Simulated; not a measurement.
# AlAg2B (built on the sites of a database entry of AlAg): phonon inputs changed, part 2 of 2

Aim: a phonon run on AlAg2B (built on the sites of a database entry of AlAg) at the usual settings, then tests of other inputs against it.

DFT RPBE, scalar-relativistic, plane waves, PAW.

So far. Step 2 (Modes at Γ): Before it was imposed, the acoustic sum rule was missed by 1.1e-4 eV/Å². Small misses are needed for a sound result but don't prove that mesh and cutoff are converged. The lowest optical mode is real, 61.8 cm⁻¹.

The structure was built from a prototype and need not be the compound's stable phase.

## (4) Test: cold smearing 0.2 eV

The change under test: cold smearing 0.2 eV. Smearing changes how the states near the Fermi level or the gap screen a displacement. Against the base run the input also has a 2×2×2 q mesh.

File input.yaml:

```yaml
crystal:
  lattice:
    - [1.5022712914, 0.8673382356, 7.7957203538]
    - [-1.5022712914, 0.8673382356, 7.7957203538]
    - [0.0, -1.7346719679, 7.7957208549]
  atoms:
    - { symbol: B, position: [0.3713642508, 0.3713642508, 0.3713642508] }
    - { symbol: Al, position: [0.642082516, 0.642082516, 0.642082516] }
    - { symbol: Ag, position: [0.8801074888, 0.8801074888, 0.8801074888] }
    - { symbol: Ag, position: [0.1064457446, 0.1064457446, 0.1064457446] }
kpoints:
  mp_grid: { grid: [18, 18, 18] }
hamiltonian:
  xc: rpbe
scf:
  occupations: { method: cold, width: 0.2 }
output:
  eigenvalues: true
phonons:
  method: dfpt
  qmesh: [2, 2, 2]
  temperatures: { t_max: 1000, t_step: 50 }
  qpath:
    path:
      - [[0.0, 0.0, 0.0], [-0.5, -0.5, -0.5], [-0.5, -0.1749189, -0.8250811]]
      - [[-0.1749189, 0.1749189, -0.5], [0.0, 0.0, -0.5], [0.0, 0.0, 0.0], [0.0, 0.33745945, -0.33745945]]
      - [[-0.33745945, 0.0, -0.66254055], [-0.5, 0.0, -0.5], [0.0, 0.0, 0.0]]
    npoints: 10
```

Command:

```console
dft run input.yaml --threads 8 --pin off --max-ram 14336MiB --backend cpu --events-out ev --progress --plain --runs-dir out
```

Numbers of over 12 decimals in the logs are rounded to 6 here.

What it wrote:

```text
Warning: phonons: the dynamical matrix that this run interpolates holds no multipole term above the dipole-dipole one, and a site of this crystal is no centre of inversion, so its interpolated transverse optical and acoustic branches and sound speeds can stay off near Gamma, and the density of states and the thermodynamics with them. What a run solves at a wave vector of phonons.qpoints, Gamma apart, where the deck admits one, is free of this, and under fd what a larger phonons.supercell samples
Engine: dft, aarch64-unknown-linux-gnu
Pseudopotentials: kind: paw
Pseudopotential: B, paw, valence charge 3, recommended cutoff 420 eV (normal), B.paw
Pseudopotential: Al, paw, valence charge 3, recommended cutoff 420 eV (normal), Al.paw
Pseudopotential: Ag, paw, valence charge 19, recommended cutoff 420 eV (normal), Ag.paw
Functional definition: RPBE
  parameter kappa = 0.804
  parameter beta = 0.066725
  exchange = rpbe_x(kappa = kappa, mu = beta*pi^2/3)
  correlation = pbe_c(beta = beta)
Crystal: 4 atoms, lattice volume = 60.946 Å³
Basis set: ecut = 420 eV, 1143 PW (Γ), exchange–correlation on 108×108×108 points (8 copies of the dense FFT grid, shifted against one another)
Bands: 27, of which v1, the nominal top of the filled ones, is band 22 counted from 1 (21 counted from 0)
Symmetry: 6 space group operations
k-points: 580 of 5832 (time reversal used)
Non-local potential: B, projectors of the file, l = 0: 2, l = 1: 2, l = 2: 1
Non-local potential: Al, projectors of the file, l = 0: 2, l = 1: 2, l = 2: 1
Non-local potential: Ag, projectors of the file, l = 0: 3, l = 1: 2, l = 2: 2, l = 3: 1
PAW form: soft (Blöchl's): semilocal exchange-correlation on the pseudo side does not see the compensation charge
PAW frozen core: B, regenerated for the run's functional, and the local potential with it (the file was generated under x = pbe(κ = 0.804, μ = 0.219515), c = pbe(β = 0.066725))
PAW frozen core: Al, regenerated for the run's functional, and the local potential with it (the file was generated under x = pbe(κ = 0.804, μ = 0.219515), c = pbe(β = 0.066725))
PAW frozen core: Ag, regenerated for the run's functional, and the local potential with it (the file was generated under x = pbe(κ = 0.804, μ = 0.219515), c = pbe(β = 0.066725))
PAW one-centre angular grid: B, 110 points (default); XC on 64 Gauss nodes
PAW one-centre angular grid: Al, 110 points (default); XC on 64 Gauss nodes
PAW one-centre angular grid: Ag, 590 points (default); XC on 64 Gauss nodes
Initial density: superposition of atomic densities (neutral atoms: chi_scale 0, normalization atom), corrected by the library's trained network
Initial wavefunctions: pseudopotential atomic-orbital guess
Functional: x = rpbe, c = pbe(β = 0.066725)
SCF iter   1: F=—  HF=-15892.787387 eV  |F-HF|=—  |Δ(HF+E_count)|=         —  Δρ=4.23e-3  dr2=2.94e-2  ethr=1.77e-3  ⟨swp⟩=4.9  Hψ=57607  notcnv=0
[...]
SCF iter   5: F=—  HF=-15892.784882 eV  |F-HF|=—  |Δ(HF+E_count)|=   9.10e-6  S|Δr|=    0.00e0  Δρ=9.33e-5  dr2=1.25e-5  ethr=1.75e-7  ⟨swp⟩=2.2  Hψ=24441  notcnv=0
SCF iter   6: F=—  HF=-15892.784877 eV  |F-HF|=—  |Δ(HF+E_count)|=   4.90e-6  S|Δr|=    0.00e0  Δρ=4.85e-5  dr2=2.72e-6  ethr=2.84e-8  ⟨swp⟩=2.3  Hψ=23976  notcnv=0
SCF iter   7: F=—  HF=-15892.784866 eV  |F-HF|=—  |Δ(HF+E_count)|=   1.14e-5  S|Δr|=    0.00e0  Δρ=1.30e-5  dr2=1.21e-7  ethr=6.19e-9  ⟨swp⟩=2.4  Hψ=24049  notcnv=0
SCF iter   8: F=—  HF=-15892.784866 eV  |F-HF|=—  |Δ(HF+E_count)|=   5.56e-9  S|Δr|=    0.00e0  Δρ=3.87e-6  dr2=1.55e-8  ethr=2.76e-10  ⟨swp⟩=2.2  Hψ=23876  notcnv=0
SCF iter   9: F=—  HF=-15892.784866 eV  |F-HF|=—  |Δ(HF+E_count)|=  4.29e-10  S|Δr|=    0.00e0  Δρ=9.73e-7  dr2=1.06e-9  ethr=3.53e-11  ⟨swp⟩=2.4  Hψ=22131  notcnv=0
SCF iter  10: F=—  HF=-15892.784866 eV  |F-HF|=—  |Δ(HF+E_count)|=  8.19e-11  S|Δr|=    0.00e0  Δρ=3.24e-7  dr2=1.70e-10  ethr=2.41e-12  ⟨swp⟩=2.3  Hψ=22444  notcnv=0
SCF iter  11: F=—  HF=-15892.784866 eV  |F-HF|=—  |Δ(HF+E_count)|=  1.46e-11  S|Δr|=    0.00e0  Δρ=1.62e-7  dr2=2.03e-11  ethr=1.00e-12  ⟨swp⟩=1.1  Hψ=15444  notcnv=0
SCF iter  12: F=-15892.784866 eV  HF=-15892.784866 eV  |F-HF|=1.82e-12  |Δ(HF+E_count)|=  1.82e-12  S|Δr|=    0.00e0  Δρ=5.60e-8  dr2=3.47e-12  ethr=1.00e-12  ⟨swp⟩=6.9  Hψ=65867  notcnv=0
SCF 1 converged in 12 iterations: F = -15892.784866 eV  dr2 = 3.47e-12
[...]
eigensolver tolerance schedule: the retry pair's looser diagonalisation over-reported the residual by 339870.02 of it (diagonalisation noise at an unbounded share of the residual, at the tolerance the schedule requests for it); recorded, not acted on — ethr = c·dr2/N_el stays at c = 1.0e-1
[...]
SCF 2 converged in 3 iterations: F = -15892.784866 eV  dr2 = 4.54e-12
phonons: the bands overlap, so this run is a metal and interpolates without the dipole-dipole term. If the crystal is really an insulator or semiconductor, its LO-TO splitting is missing
NSCF: frozen V_eff on 580 k-points
WARN: eigensolver did not converge (k=1): 1 band(s) unlocked after 20 sweeps at ethr=1.59e-12 eV (storage-precision floor; scheduled 1.00e-12 eV) (lowest unlocked band 26, counted from 0; max residual 4.27e-6 eV among the unlocked bands, 4.27e-6 eV over every band; other slots of this pass that fall short are told together in one closing line; warning suppressed until the next SCF loop or pass starts)
WARN: eigensolver did not converge in 4 slots of this pass, the one above among them; of largest residual over every band (k=238): 1 band(s) unlocked (lowest unlocked band 26, counted from 0; max residual 5.83e-6 eV among the unlocked bands, 5.83e-6 eV over every band); of lowest unlocked band (k=1): band 26
NSCF: frozen V_eff on 1550 k-points
DFPT response loops at q = (0, 0, 0) (fractional): preconditioner auto → Kerker (q_TF=auto, 2.584 Å⁻¹) (partly filled bands, converged f_vac=0.000); β = 1.00, the filter's whole step (`scf.mixing.beta` (0.50) is not read by the response loops under this deck's `scf.mixing.preconditioner`; to damp them name `kerker` or `kerker_dos`, under which they read `scf.mixing.beta`, and type it under 1.00, their step now; both keys bind the ground state too); Broyden in place of MSR1
NSCF: frozen V_eff on 3100 k-points
DFPT response loops at q = (0, 0, -0.5) (fractional): mixed as the last ones told, above
```

Elapsed: 14 min, on 8 threads of Arm Neoverse V2, shared host; peak memory 5.9 GiB.

The run was cut off at the time limit after its SCF cycle had converged; no result of it is taken.

The program's message: “Warning: render”

## (5) What came out

| Property | Result |
| --- | --- |
| highest optical mode at the zone centre (no LO-TO term), base | 481 cm⁻¹ |
| lowest optical zone-centre mode, base | 61.8 cm⁻¹ |

In words: With a smaller cell the run was stopped at its time limit after 859 s, which says nothing on the setting. With cold smearing 0.2 eV the run was stopped at its time limit after 859 s, which says nothing on the setting. With no gap, or one that is small against the smearing, the frequencies hang on the k mesh and the smearing, most of all near Kohn anomalies. The starting cell was built on a prototype and not taken from a measurement, so the phase need not exist. These are harmonic frequencies at zero temperature: anharmonic shifts, linewidths and thermal expansion are left out.

[Logs are printed without paths, hosts, clocks, repeated set-up lines and the standing remarks that a program may print on its own settings, such as how far it seeks lower states.]

[Hosts, paths, dates, database ids (printed as entryN), source tags and the programs' standing remarks are cut or masked in the printed files.]
